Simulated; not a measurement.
# Au(100) + 2 layers V(100) / 5.0 Å vacuum / Au(100): current against voltage

Aim: the current through Au(100) + 2 layers V(100) / 5.0 Å vacuum / Au(100) against voltage, with the density solved under bias.

Calculated with an electronic-structure code; plane-wave DFT, PBE, PAW files; density and current solved under bias between two reservoirs (Landauer), atoms on ideal sites; PAW set soft_1.

### 1. Set-up

The cell holds 26 atoms: 24 Au and 2 V. Its edges and angles: a = 2.884 Å, b = 2.884 Å, c = 67.379 Å, α = 90.0°, β = 90.0°, γ = 90.0°. It derives from Au and V. Regions: left lead, 14 atoms (12 Au and 2 V); right lead, 12 atoms (12 Au). Vacuum lies along c.

### 2. Current against voltage

The density is solved on a 7×7 mesh with one point along the slab's normal, since vacuum closes the cell; the transmission takes a finer 14×14 mesh, because tunnelling weighs small parts of the zone. The current is taken at 300 K, and the energy step of 0.036 eV resolves that Fermi function; the density is filled with the wider smearing of 0.1 eV, which the coarser mesh needs. The outer part of each lead acts as a reservoir. Both signs of the bias are run because the two electrodes differ.

Contents of input.yaml:

```yaml
crystal:
  lattice:
    - [2.8837582304, 0.0, 0.0]
    - [0.0, 2.8837582304, 0.0]
    - [0.0, 0.0, 67.37922092]
  atoms:
    - { symbol: Au, position: [0.0, 0.0, 0.1038895954] }
    - { symbol: Au, position: [0.5, 0.5, 0.1341530056] }
    - { symbol: Au, position: [0.0, 0.0, 0.1644164158] }
    - { symbol: Au, position: [0.5, 0.5, 0.1946798259] }
    - { symbol: Au, position: [0.0, 0.0, 0.2249432361] }
    - { symbol: Au, position: [0.5, 0.5, 0.2552066463] }
    - { symbol: Au, position: [0.0, 0.0, 0.2854700565] }
    - { symbol: Au, position: [0.5, 0.5, 0.3157334666] }
    - { symbol: Au, position: [0.0, 0.0, 0.3459968768] }
    - { symbol: Au, position: [0.5, 0.5, 0.376260287] }
    - { symbol: Au, position: [0.0, 0.0, 0.4065236972] }
    - { symbol: Au, position: [0.5, 0.5, 0.4367871073] }
    - { symbol: V, position: [0.0, 0.0, 0.4642812212] }
    - { symbol: V, position: [0.5, 0.5, 0.4890060388] }
    - { symbol: Au, position: [0.5, 0.5, 0.5632128927] }
    - { symbol: Au, position: [0.0, 0.0, 0.5934763028] }
    - { symbol: Au, position: [0.5, 0.5, 0.623739713] }
    - { symbol: Au, position: [0.0, 0.0, 0.6540031232] }
    - { symbol: Au, position: [0.5, 0.5, 0.6842665334] }
    - { symbol: Au, position: [0.0, 0.0, 0.7145299435] }
    - { symbol: Au, position: [0.5, 0.5, 0.7447933537] }
    - { symbol: Au, position: [0.0, 0.0, 0.7750567639] }
    - { symbol: Au, position: [0.5, 0.5, 0.8053201741] }
    - { symbol: Au, position: [0.0, 0.0, 0.8355835842] }
    - { symbol: Au, position: [0.5, 0.5, 0.8658469944] }
    - { symbol: Au, position: [0.0, 0.0, 0.8961104046] }
kpoints:
  mp_grid: { grid: [7, 7, 1] }
hamiltonian:
  xc: pbe
  pseudopotentials: { kind: paw, paw: { folder: soft_1 } }
scf:
  occupations: { method: fermi_dirac, width: 0.1 }
  max_iter: 80
output:
  current_voltage:
    leads: [[5, 7], [19, 21]]
    bias: [0.5, -0.5, 1.0, -1.0]
    kmesh: [14, 14]
    de: 0.036
    electrode_ends: [13, 14]
  write_potential: true
  write_density: true
  volumetric_format: npy
  elf: true
```

Started as:

```
dft run input.yaml --threads 4 --pin off --max-ram 15360MiB --backend cpu --events-out ev --progress --plain --runs-dir out
```

Numbers of over 12 decimals in the logs are rounded to 6 here.

Log:

```text
Engine: dft, x86_64-unknown-linux-gnu
Pseudopotentials: kind: paw
Pseudopotential: Au, paw, valence charge 19, recommended cutoff 420 eV (normal), soft_1/Au.paw
Pseudopotential: V, paw, valence charge 13, recommended cutoff 420 eV (normal), soft_1/V.paw
Functional definition: PBE
  parameter kappa = 0.804
  parameter beta = 0.066725
  exchange = pbe_x(kappa = kappa, mu = beta*pi^2/3)
  correlation = pbe_c(beta = beta)
Crystal: 26 atoms, lattice volume = 560.330 Å³
Basis set: ecut = 420 eV, 10893 PW (Γ)
Bands: 290, of which v1, the nominal top of the filled ones, is band 241 counted from 1 (240 counted from 0)
Symmetry: 8 space group operations
Space group: P4mm (ITA 99), of the structure as read, at distance tolerance 8.2e-5 Å
k-points: 10 of 49
Non-local potential: Au, projectors of the file, l = 0: 3, l = 1: 2, l = 2: 2, l = 3: 1
Non-local potential: V, projectors of the file, l = 0: 3, l = 1: 2, l = 2: 3, l = 3: 1
PAW form: soft (Blöchl's): semilocal exchange-correlation on the pseudo side does not see the compensation charge
PAW one-centre angular grid: Au, 590 points (default); XC on 64 Gauss nodes
PAW one-centre angular grid: V, 590 points (default); XC on 64 Gauss nodes
Initial wavefunctions: pseudopotential atomic-orbital guess
Functional: x = pbe(κ = 0.804, μ = 0.219515), c = pbe(β = 0.066725)
SCF iter   1: F=—  HF=-321478.033119 eV  |F-HF|=—  |Δ(HF+E_count)|=         —  Δρ=1.94e-1  dr2=7.22e3  ethr=3.10e-3  ⟨swp⟩=5.5  Hψ=10368  notcnv=0  defer=155
preconditioner: auto → LDOS  [metal: Δε(μ)=0.030 eV  Ē_g=8.464 eV  σ=0.100 eV  W_gap=0.08  n_scr=188 (ndim 8)  ℏωp=26.0 eV  f_vac=0.200  D(μ)=21.57/eV (n_scr^D=180)  β→1.0]
SCF iter   2: F=—  HF=-321466.098246 eV  |F-HF|=—  |Δ(HF+E_count)|=    1.19e1  Δρ=1.22e-1  dr2=1.44e2  ethr=3.10e-3  ⟨swp⟩=3.8  Hψ=6565  notcnv=0  defer=292
SCF iter   3: F=—  HF=-321450.902972 eV  |F-HF|=—  |Δ(HF+E_count)|=    1.52e1  Δρ=2.74e-2  dr2=4.11e1  ethr=3.10e-3  ⟨swp⟩=3.0  Hψ=6025  notcnv=0  defer=281
SCF iter   4: F=—  HF=-321450.886770 eV  |F-HF|=—  |Δ(HF+E_count)|=   1.62e-2  Δρ=1.51e-2  dr2=1.24e1  ethr=3.10e-3  ⟨swp⟩=2.1  Hψ=3032  notcnv=0  defer=273
SCF iter   5: F=—  HF=-321450.856657 eV  |F-HF|=—  |Δ(HF+E_count)|=   3.01e-2  Δρ=3.67e-3  dr2=6.12e-1  ethr=2.57e-3  ⟨swp⟩=2.1  Hψ=3177  notcnv=0  defer=272
SCF iter   6: F=—  HF=-321450.849724 eV  |F-HF|=—  |Δ(HF+E_count)|=   6.93e-3  Δρ=1.64e-3  dr2=3.13e-2  ethr=1.27e-4  ⟨swp⟩=2.1  Hψ=3609  notcnv=0  defer=266
SCF iter   7: F=—  HF=-321450.851905 eV  |F-HF|=—  |Δ(HF+E_count)|=   2.18e-3  Δρ=5.63e-4  dr2=1.31e-2  ethr=6.49e-6  ⟨swp⟩=2.4  Hψ=4132  notcnv=0  defer=266
SCF iter   8: F=—  HF=-321450.851847 eV  |F-HF|=—  |Δ(HF+E_count)|=   5.83e-5  Δρ=2.49e-4  dr2=3.53e-3  ethr=2.73e-6  ⟨swp⟩=1.3  Hψ=2641  notcnv=0  defer=266
SCF iter   9: F=—  HF=-321450.851890 eV  |F-HF|=—  |Δ(HF+E_count)|=   4.33e-5  Δρ=4.76e-5  dr2=2.03e-5  ethr=7.32e-7  ⟨swp⟩=2.0  Hψ=2929  notcnv=0  defer=266
SCF iter  10: F=—  HF=-321450.851221 eV  |F-HF|=—  |Δ(HF+E_count)|=   6.70e-4  Δρ=2.75e-5  dr2=8.62e-6  ethr=4.21e-9  ⟨swp⟩=2.9  Hψ=5738  notcnv=0  defer=266
SCF iter  11: F=—  HF=-321450.851221 eV  |F-HF|=—  |Δ(HF+E_count)|=   2.81e-7  Δρ=1.29e-5  dr2=2.52e-6  ethr=1.79e-9  ⟨swp⟩=2.2  Hψ=4171  notcnv=0  defer=266
SCF iter  12: F=-321450.851221 eV  HF=-321450.851221 eV  |F-HF|=4.53e-8  |Δ(HF+E_count)|=   8.84e-8  Δρ=2.52e-6  dr2=9.11e-8  ethr=2.07e-11  ⟨swp⟩=13.6  Hψ=16570  notcnv=0
SCF 1 converged in 12 iterations: F = -321450.851221 eV  dr2 = 9.11e-8
  greatest PAW one-centre occupation: 1.000 electrons in one spin orbital (limit 2), on the Au atom at site 11 (counted from 0), in its partial waves of l = 0
bias +0 V, iteration  1: dr2 2.44e-1 eV, mean Fermi level 14.7470 eV
bias +0 V, iteration  2: dr2 1.61e-2 eV, mean Fermi level 14.7468 eV
bias +0 V, iteration  3: dr2 2.10e-3 eV, mean Fermi level 14.7502 eV
bias +0 V, iteration  4: dr2 2.65e-4 eV, mean Fermi level 14.7514 eV
bias +0 V, iteration  5: dr2 1.15e-5 eV, mean Fermi level 14.7516 eV
bias +0 V, iteration  6: dr2 2.15e-7 eV, mean Fermi level 14.7517 eV
bias +0 V, iteration  7: dr2 5.78e-8 eV, mean Fermi level 14.7517 eV
bias +0.5 V, iteration  1: dr2 7.18e1 eV, mean Fermi level 14.6438 eV
bias +0.5 V, iteration  2: dr2 1.25e1 eV, mean Fermi level 14.7031 eV
bias +0.5 V, iteration  3: dr2 4.58e-2 eV, mean Fermi level 14.7441 eV
bias +0.5 V, iteration  4: dr2 4.41e-3 eV, mean Fermi level 14.7449 eV
bias +0.5 V, iteration  5: dr2 3.18e-3 eV, mean Fermi level 14.7426 eV
bias +0.5 V, iteration  6: dr2 1.36e-3 eV, mean Fermi level 14.7433 eV
bias +0.5 V, iteration  7: dr2 6.07e-5 eV, mean Fermi level 14.7440 eV
bias +0.5 V, iteration  8: dr2 1.91e-5 eV, mean Fermi level 14.7441 eV
bias +0.5 V, iteration  9: dr2 2.05e-6 eV, mean Fermi level 14.7441 eV
bias +0.5 V, iteration 10: dr2 6.09e-8 eV, mean Fermi level 14.7442 eV
bias -0.5 V, iteration  1: dr2 2.33e-1 eV, mean Fermi level 14.7685 eV
bias -0.5 V, iteration  2: dr2 1.49e-2 eV, mean Fermi level 14.7649 eV
bias -0.5 V, iteration  3: dr2 1.06e-3 eV, mean Fermi level 14.7638 eV
bias -0.5 V, iteration  4: dr2 7.50e-4 eV, mean Fermi level 14.7627 eV
bias -0.5 V, iteration  5: dr2 1.70e-4 eV, mean Fermi level 14.7630 eV
bias -0.5 V, iteration  6: dr2 8.81e-6 eV, mean Fermi level 14.7632 eV
bias -0.5 V, iteration  7: dr2 2.76e-7 eV, mean Fermi level 14.7633 eV
bias -0.5 V, iteration  8: dr2 5.43e-7 eV, mean Fermi level 14.7633 eV
bias -0.5 V, iteration  9: dr2 5.04e-8 eV, mean Fermi level 14.7633 eV
bias +1 V, iteration  1: dr2 5.47e-1 eV, mean Fermi level 14.7390 eV
bias +1 V, iteration  2: dr2 3.87e-2 eV, mean Fermi level 14.7353 eV
bias +1 V, iteration  3: dr2 5.41e-3 eV, mean Fermi level 14.7350 eV
bias +1 V, iteration  4: dr2 1.91e-3 eV, mean Fermi level 14.7335 eV
bias +1 V, iteration  5: dr2 1.63e-4 eV, mean Fermi level 14.7342 eV
bias +1 V, iteration  6: dr2 2.74e-6 eV, mean Fermi level 14.7346 eV
bias +1 V, iteration  7: dr2 9.88e-6 eV, mean Fermi level 14.7348 eV
bias +1 V, iteration  8: dr2 9.16e-8 eV, mean Fermi level 14.7347 eV
bias -1 V, iteration  1: dr2 2.76e-1 eV, mean Fermi level 14.7748 eV
bias -1 V, iteration  2: dr2 2.73e-2 eV, mean Fermi level 14.7718 eV
bias -1 V, iteration  3: dr2 5.60e-3 eV, mean Fermi level 14.7699 eV
bias -1 V, iteration  4: dr2 5.90e-4 eV, mean Fermi level 14.7706 eV
bias -1 V, iteration  5: dr2 1.22e-4 eV, mean Fermi level 14.7708 eV
bias -1 V, iteration  6: dr2 3.03e-5 eV, mean Fermi level 14.7706 eV
bias -1 V, iteration  7: dr2 1.99e-6 eV, mean Fermi level 14.7705 eV
bias -1 V, iteration  8: dr2 1.32e-7 eV, mean Fermi level 14.7705 eV
bias -1 V, iteration  9: dr2 3.96e-8 eV, mean Fermi level 14.7705 eV
transmission: 137 of 1368 steps passed
transmission: 278 of 1368 steps passed
[...]
transmission: 1440 of 1440 steps passed
WARN: The output density's exchange-correlation potential varies sharply where the density is thin. Do not read a vacuum level from v_tot or v_xc, or from such a field of the output density. On a cell that repeats whose density bears no net charge and no dipole along the vacuum's axis use v_es (v_loc + v_h of the components); under efield.dipole_correction with no amplitude use v_es + v_field, which holds any externa [...]
SCF converged after 12 iterations
Free energy (F): -321450.851221 eV
Harris-Foulkes:  -321450.851221 eV  (|F-HF|=4.53e-8)
Internal energy: -321450.472818 eV  (E = F + TS)
E sigma→0 (E₀):  -321450.662020 eV
Entropy (-TS):   -0.378402 eV (-14.554 meV/atom)
Fermi energy:    14.737739 eV
--- Per-component energies (eV) ---
  E_band       = -7978.813526
  E_kinetic    = 14464.522358
  E_local      = -750015.577499  (includes V_loc(G=0)·N_el)
  E_nonlocal   = 2515.149477
  E_hartree    = 370777.193234
  E_xc         = -5397.439620
  E_vxc        = -6566.574527  (∫ρ·V_xc dr)
  E_paw        = -235808.872513  (= ΣΔE_a)
  E_vpaw       = -9930.735975  (= ΣTr[D̂ρ^β])
  E_aug_tail   = 0.042815  (compensation charges beyond the density's cutoff)
  E_ewald      = 282014.508930
  E_smearing   = -0.378402  (= −TS)
  E_closure    = 0.000000  (closes the sum)
  Σ components = -321450.851221   (vs F -321450.851221, Δ=0.00e0)
--- Band table (eV; the first three rows and the last of 10) ---
  k-point 0: bands = [... 237 lower, 12.9893, 12.9951, 13.0446, 13.0446, 13.0872, 13.0872, 13.1171, 13.1171, ... 45 higher]
  k-point 1: bands = [... 237 lower, 12.9411, 12.9822, 13.0771, 13.0800, 13.0882, 13.1283, 13.7166, 13.7827, ... 45 higher]
  k-point 2: bands = [... 237 lower, 12.9853, 13.0764, 13.2598, 13.4923, 13.8420, 14.1328, 14.3359, 14.5506, ... 45 higher]
  k-point 9: bands = [... 237 lower, 16.3474, 16.3943, 16.6667, 16.7643, 16.8759, 16.8771, 17.0384, 17.2222, ... 45 higher]
--- Current–voltage curve ---
  leads      : [5, 7] from 7.00 to 29.43 and [19, 21] from 37.95 to 60.38 Å, reservoirs outside 21.27 and 46.11
  electrodes : end at 32.95 and 37.95 Å
  density    : 309 bands, filled at a thermal energy of 1.000e-1 eV; current at 300 K
  bias (V)   current (A)   every other point   every other energy   edges, levels   drop (V)   electrons moved   misfit (meV)   iterations
        +0      0.0000e0            0.0000e0             0.0000e0        0.0000e0     +0.000            0.00e0          185.7   7
      +0.5     4.5427e-6           4.4835e-6            4.5511e-6      6.8714e-12     +0.454           4.68e-3          184.2   10
      -0.5    -2.0996e-6          -1.6581e-6           -2.1128e-6      9.1405e-11     -0.476          -6.97e-3          182.6   9
        +1     8.4199e-6           8.4988e-6            8.4437e-6      1.2676e-11     +0.900           1.02e-2          179.9   8
        -1    -5.2121e-6          -4.6178e-6           -5.2085e-6      2.0425e-10     -0.940          -1.08e-2          177.5   9
  At 0 V the conductance is 4.0741e-6 S, 4.8991e13 S/m².
```

Run time: 10 min. Hardware: 4 threads of Intel Xeon Platinum 8375C at 2.90GHz (Ice Lake), shared host; peak memory 4.5 GiB; 35 min of CPU time.

Reading the cycles: dr2 is the Hartree energy of the density residual (eV), the measure of convergence; HF is the Harris–Foulkes estimate of the energy, which meets the free energy F at convergence.

This run has no spin polarisation, although V can carry a moment.

This step gave:

```yaml
free_energy: -321450.8512 eV
energy_at_zero_smearing: -321450.6620 eV
fermi_energy: 14.74 eV
conductance_at_0_v: 4.90e13 S/m²
conductance_at_0_v_per_cell: 0.05258 G₀
current_at_0p5_v: 4.54e-6 A
voltage_drop_at_0p5_v: 0.4537 V
current_at_minus_0p5_v: -2.10e-6 A
voltage_drop_at_minus_0p5_v: -0.4763 V
current_at_1_v: 8.42e-6 A
voltage_drop_at_1_v: 0.9002 V
current_at_minus_1_v: -5.21e-6 A
voltage_drop_at_minus_1_v: -0.9401 V
cell_area: 8.316 Å²
i_v_at_the_lowest_positive_bias_per_cell: 0.1173 G₀
```

Cell area 8.316 Å². The current through one cell, I by bias:

| bias (V) | current through one cell, I (μA) |
| --- | --- |
| -1.000 | -5.21 |
| -0.500 | -2.10 |
| 0.000 | 0 |
| 0.500 | 4.54 |
| 1.000 | 8.42 |

Curves for up to five of the biases; the window between the two Fermi levels is ±V/2. Transmission per spin, zone mean against energy, zero at the mean Fermi level; read off at these points:

| energy (eV) | 0 V | 0.5 V | -0.5 V | 1 V | -1 V |
| --- | --- | --- | --- | --- | --- |
| -0.792 | - | - | - | 0.0106 | 0.0991 |
| -0.720 | - | - | - | 0.0136 | 0.106 |
| -0.648 | - | - | - | 0.0167 | 0.112 |
| -0.540 | - | 0.0434 | 0.114 | 0.0264 | 0.0453 |
| -0.468 | - | 0.0581 | 0.124 | 0.0384 | 0.0466 |
| -0.396 | - | 0.0790 | 0.107 | 0.0462 | 0.0402 |
| -0.324 | - | 0.118 | 0.0515 | 0.0585 | 0.0527 |
| -0.252 | 0.142 | 0.193 | 0.0505 | 0.0795 | 0.0456 |
| -0.144 | 0.0958 | 0.162 | 0.0481 | 0.132 | 0.0410 |
| -0.072 | 0.0616 | 0.161 | 0.0408 | 0.215 | 0.0500 |
| 0.000 | 0.0487 | 0.132 | 0.0580 | 0.181 | 0.0470 |
| 0.072 | 0.0514 | 0.0972 | 0.0480 | 0.191 | 0.0499 |
| 0.108 | 0.0781 | 0.0595 | 0.0698 | 0.181 | 0.0499 |
| 0.144 | 0.0424 | 0.0764 | 0.0599 | 0.164 | 0.0525 |
| 0.216 | 0.0701 | 0.0514 | 0.0519 | 0.129 | 0.0675 |
| 0.252 | 0.0605 | 0.0558 | 0.0699 | 0.122 | 0.0862 |
| 0.324 | - | 0.0775 | 0.0544 | 0.0578 | 0.108 |
| 0.396 | - | 0.0754 | 0.0685 | 0.0491 | 0.109 |
| 0.468 | - | 0.0818 | 0.106 | 0.0586 | 0.152 |
| 0.540 | - | 0.100 | 0.121 | 0.0905 | 0.172 |
| 0.648 | - | - | - | 0.0868 | 0.0929 |
| 0.720 | - | - | - | 0.0901 | 0.104 |
| 0.792 | - | - | - | 0.0989 | 0.0801 |

Open channels of the leads at 0 V, zone mean against energy, zero at the Fermi level:

| energy (eV) | channels left | channels right |
| --- | --- | --- |
| -0.288 | 0.903 | 0.883 |
| -0.252 | 0.862 | 0.862 |
| -0.216 | 0.862 | 0.862 |
| -0.180 | 0.883 | 0.883 |
| -0.144 | 0.903 | 0.903 |
| -0.108 | 0.903 | 0.903 |
| -0.072 | 0.903 | 0.903 |
| -0.036 | 0.903 | 0.903 |
| 0.000 | 0.944 | 0.944 |
| 0.036 | 0.944 | 0.944 |
| 0.072 | 0.944 | 0.944 |
| 0.108 | 0.944 | 0.944 |
| 0.144 | 0.944 | 0.944 |
| 0.180 | 0.944 | 0.944 |
| 0.216 | 0.964 | 0.944 |
| 0.252 | 0.944 | 0.944 |
| 0.288 | 0.985 | 0.985 |

Table of Hartree potential energy less that at 0 V, planar mean by z:

| z (Å) | 0.5 V (eV) | -0.5 V (eV) | 1 V (eV) | -1 V (eV) |
| --- | --- | --- | --- | --- |
| 0 | -0.0132 | 0.00592 | -0.0210 | 0.0150 |
| 5 | 0.210 | -0.212 | 0.421 | -0.423 |
| 10 | 0.239 | -0.236 | 0.476 | -0.475 |
| 15 | 0.231 | -0.234 | 0.460 | -0.469 |
| 20 | 0.220 | -0.225 | 0.437 | -0.449 |
| 25 | 0.222 | -0.229 | 0.440 | -0.456 |
| 30 | 0.222 | -0.226 | 0.443 | -0.446 |
| 35 | -0.0409 | 3.0e-4 | -0.0892 | 0.0958 |
| 40 | -0.235 | 0.246 | -0.469 | 0.479 |
| 45 | -0.231 | 0.249 | -0.459 | 0.485 |
| 50 | -0.238 | 0.252 | -0.478 | 0.496 |
| 55 | -0.251 | 0.255 | -0.504 | 0.507 |
| 60 | -0.255 | 0.259 | -0.511 | 0.514 |
| 65 | -0.121 | 0.113 | -0.235 | 0.229 |

Valence density in the ca plane at fractional y = 0.000, with atoms of Au and V within 0.2 Å of it. It is the smooth field of the valence electrons, not physical close to the nuclei.

Ten steps, logarithmic in the rise over the least value, from '0' (0 e/Å³) to '9' (14 e/Å³), each cell a mean:
```
36898621111368986311112689742111000000000001
25776421111246764211112366522111000000000011
22443211221123432212221223222111000000000112
12222112222112221112221112222211000000000122
12232211221122322112221122222211000000000112
23565321111235653211111244322111000000000111
36887521111257885311112578632111000000000011
37998631111369997311112699842111000000000000
```
Columns run along c (16.0 Å, from fractional 0.33 to 0.57 of the cell), rows up along a (2.9 Å). Atoms in or near the plane, at fractional coordinates: Au at (0.35, 0.00), Au at (0.41, 0.00), V at (0.46, 0.00).

ELF in the ca plane at fractional y = 0.000, with atoms of Au and V within 0.2 Å of it. It is the smooth field of the valence electrons, not physical close to the nuclei.

Values, 5 rows by 16 columns, each cell a mean:
```
0.42 0.56 0.23 0.15 0.39 0.57 0.26 0.16 0.36 0.56 0.40 0.56 0.32 0.03 0.07 0.13
0.26 0.32 0.20 0.19 0.25 0.33 0.21 0.23 0.18 0.26 0.47 0.35 0.24 0.03 0.11 0.20
0.21 0.22 0.20 0.20 0.20 0.22 0.20 0.24 0.24 0.39 0.50 0.28 0.21 0.03 0.13 0.22
0.31 0.41 0.21 0.18 0.29 0.41 0.22 0.21 0.21 0.31 0.44 0.42 0.26 0.03 0.10 0.18
0.46 0.63 0.24 0.14 0.42 0.64 0.28 0.13 0.40 0.62 0.39 0.61 0.34 0.03 0.06 0.12
```
Columns run along c (16.0 Å, from fractional 0.33 to 0.57 of the cell), rows up along a (2.9 Å). Atoms in or near the plane, at fractional coordinates: Au at (0.35, 0.00), Au at (0.41, 0.00), V at (0.46, 0.00).

Electrostatic potential energy in the ca plane at fractional y = 0.000, with atoms of Au and V within 0.2 Å of it. With pseudopotentials it is smooth inside the atoms' cores, unlike the true potential.

Ten even steps from '0' (-34 eV) to '9' (20 eV), each cell a mean:
```
72000489999830002799997211158999999999999999
85213689999862125899998522479999999999999999
98767899999987678999999877789999999999999999
99889999999999889999999988999999999999999999
99888999999998889999999888899999999999999999
87435799999975347899998754689999999999999999
83001589999841004899997411268999999999999999
71000389999720002799997211148999999999999999
```
Columns run along c (16.0 Å, from fractional 0.33 to 0.57 of the cell; values clipped at the 3rd and 97th percentile), rows up along a (2.9 Å). Atoms in or near the plane, at fractional coordinates: Au at (0.35, 0.00), Au at (0.41, 0.00), V at (0.46, 0.00).

The biased cycles converged, and the potential of a lead differs from one period to the next by at most 186 meV, more than the few hundredths of an eV wanted.

By hand: at 1 V the transmission averages 0.110 per spin between −V/2 and V/2, so I ≈ G0 T V = 7.748×10⁻⁵ S × 0.110 × 1 V = 8.6e-6 A, against 8.4e-6 A from the program's sum.

### 3. Differences of the sweep

This step: plane-wave DFT, PBE, PAW files; density and current solved under bias between two reservoirs (Landauer), differences of the sweep; PAW set soft_1.

Table of dI/dV by differences by bias:

| bias (V) | dI/dV by differences (G0 a cell) |
| --- | --- |
| -0.750 | 0.0803 |
| -0.250 | 0.0542 |
| 0.250 | 0.117 |
| 0.750 | 0.100 |

Rectification, by row:

| \|V\| (V) | I(+V) / \|I(-V)\| |
| --- | --- |
| 0.5 | 2.164 |
| 1 | 1.615 |

### 4. Results

```yaml
conductance_at_0_v: 4.9e13 S/m²
current_density_at_minus_1_v: -6.27e13 A/m²
current_density_at_minus_0p5_v: -2.52e13 A/m²
current_density_at_0p5_v: 5.46e13 A/m²
current_density_at_1_v: 1.01e14 A/m²
voltage_drop_at_1_v: 0.900 V
```

What this shows: The junction passes 1.0e14 A/m² at 1 V and has a conductance of 4.9e13 S/m² at 0 V. With 0.053 G0 per surface cell the junction lies between tunnelling and contact. 90.0 % of the bias falls between the cuts in the two leads at 1 V, the rest at the reservoirs. From 0.5 to 1 V in size, I/V changes by a factor of 0.93 on the positive branch (near linear) and 1.2 on the negative one (superlinear). The conductance at 0 V is 0.45 times I/V at 0.5 V: the 0 V transmission averaged over ±0.25 eV is 0.071; the step from there to 0.12 is the change of the transmission under bias. At ±1 V the current is 1.6 times larger when the lower lead has the higher Fermi level, and the half mesh gives the same sense (1.8). The leads' potential fails to repeat by up to 186 meV, more than the few hundredths of an eV wanted. On every other k-point the current differs by up to 21 % (at -0.5 V), so the mesh isn't converged. Spin-orbit coupling is left out, which matters for Au. V(100) is compressed by 4.7 % in plane to fit Au(100), at its own atomic volume.

[Logs are printed without paths, hosts, clocks, repeated set-up lines and the standing remarks that a program may print on its own settings, such as how far it seeks lower states.]

[Hosts, paths, dates, database ids (printed as entryN), source tags and the programs' standing remarks are cut or masked in the printed files.]
